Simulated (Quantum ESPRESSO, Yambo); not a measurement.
PbF2 (1T monolayer), treated twice.

The cell holds 3 atoms: 1 Pb and 2 F. Its edges and angles: a = 3.702 Å, b = 3.702 Å, c = 14.000 Å, α = 90.0°, β = 90.0°, γ = 120.0°. Vacuum lies along c.

```xyz
3
Lattice="3.7023 0.0000 0.0000 -1.8511 3.2063 0.0000 0.0000 0.0000 14.0000" Properties=species:S:1:pos:R:3
Pb    0.0000    0.0000    7.0000
F     0.0000    2.1375    8.2072
F     1.8511    1.0688    5.7928
```

The structure was relaxed with PBE. The runs that relaxed it are not among those shown. Spin-orbit coupling is left out unless a run names it.

The first (Yambo, G0W0 on PBE, norm-conserving files, 6×6×1 mesh, 65 bands, screening to 74.8 eV, Godby-Needs plasmon pole) moved the gap on the mesh from 3.50 eV to 6.21 eV.

Question: What gap does the second give (Yambo, evGW on PBE, norm-conserving files, 6×6×1 mesh, 65 bands, screening to 74.8 eV, Godby-Needs plasmon pole, carried to self-consistency)?

7.31 eV, that is +1.09 eV from the first. Updating W too weakens the screening and widens the gap further.

Where an edge is built on 6p states of lead, bismuth or thallium, scalar-relativistic gaps usually stand too wide, by a few tenths to over one eV.

The many-body steps are scalar-relativistic: spin-orbit coupling is not in them.

Wall times in the study that this comes from, which may hold more runs than are used here (PBE, PbF2, 3 atoms, cutoff 76 Ry), all on 4 MPI ranks of Arm Neoverse V2, shared host:

| program | run | k-mesh | bands | runs | wall time |
| --- | --- | --- | --- | --- | --- |
| Quantum ESPRESSO's pw.x | SCF | 9×9×1 | – | 1 | 13 s |
| Quantum ESPRESSO's pw.x | states at fixed density | 6×6×1 | 65 | 1 | 11 s |

Each time is that of one step. Some steps read the files of earlier runs, which need not all be listed here.

[Paths, hosts, dates, memory and timing lines, banners, echoed tables and standing remarks are left out of the program output.]

[Logs are printed without paths, hosts, clocks, repeated set-up lines and the standing remarks that a program may print on its own settings, such as how far it seeks lower states.]

[Runs of the session that timed out or met a known fault of the program may be left out.]

[Hosts, paths, dates, database ids (printed as entryN), source tags and the programs' standing remarks are cut or masked in the printed files.]

[This study's Quantum ESPRESSO runs used version 7.5.]
